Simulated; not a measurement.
**What do other settings change for random alloy of the diamond Si-C (dilute carbon) line, x = 0.0312 (64 atoms)?**

The cell holds 64 atoms: 62 Si and 2 C. Cell: a = 10.820 Å, b = 10.820 Å, c = 10.820 Å, α = 90.0°, β = 90.0°, γ = 90.0°. It derives from Si (diamond Si-C (dilute carbon)) and C, repeated 2×2×2. Diamond Si-C (dilute carbon): 64 atoms, 2 of 64 Si sites given to C at random, cell and internal coordinates interpolated linearly between the end members (Vegard's rule); not relaxed, displaced by a Gaussian of 0.02 Å. Lattice constants are starting values near those of PBE.

Geometry: as built.

Reference run: Kohn-Sham DFT, PBE, PAW (set soft_2), plane waves, cutoff 420 eV, Γ point, fixed occupations.

```
r.m.s. force component                           : 0.6207 eV/Å
pressure                                         : 1.754 GPa
gap (highest filled to lowest empty level) : 0.3643 eV
SCF cycles                                       : 8
time                                             : 6.3 s on 4 threads of Intel Xeon 6975P-C (Granite Rapids), shared host
```

Variants, in no order:
A. functional PBEsol
B. functional HSE06, support functions
C. functional B3LYP
D. functional LDA

Q: Order the variants from the smallest to the largest r.m.s. change of the forces.

A, D, C, B.

```tsv
variant	Δ force, r.m.s. (meV/Å)	share of r.m.s. force (%)
A. functional PBEsol	7.50	1.21
D. functional LDA	16.9	2.73
C. functional B3LYP	30.8	4.97
B. functional HSE06, support functions	46.4	7.47
```

[Logs are printed without paths, hosts, clocks, repeated set-up lines and the standing remarks that a program may print on its own settings, such as how far it seeks lower states.]

[Hosts, paths, dates, database ids (printed as entryN), source tags and the programs' standing remarks are cut or masked in the printed files.]
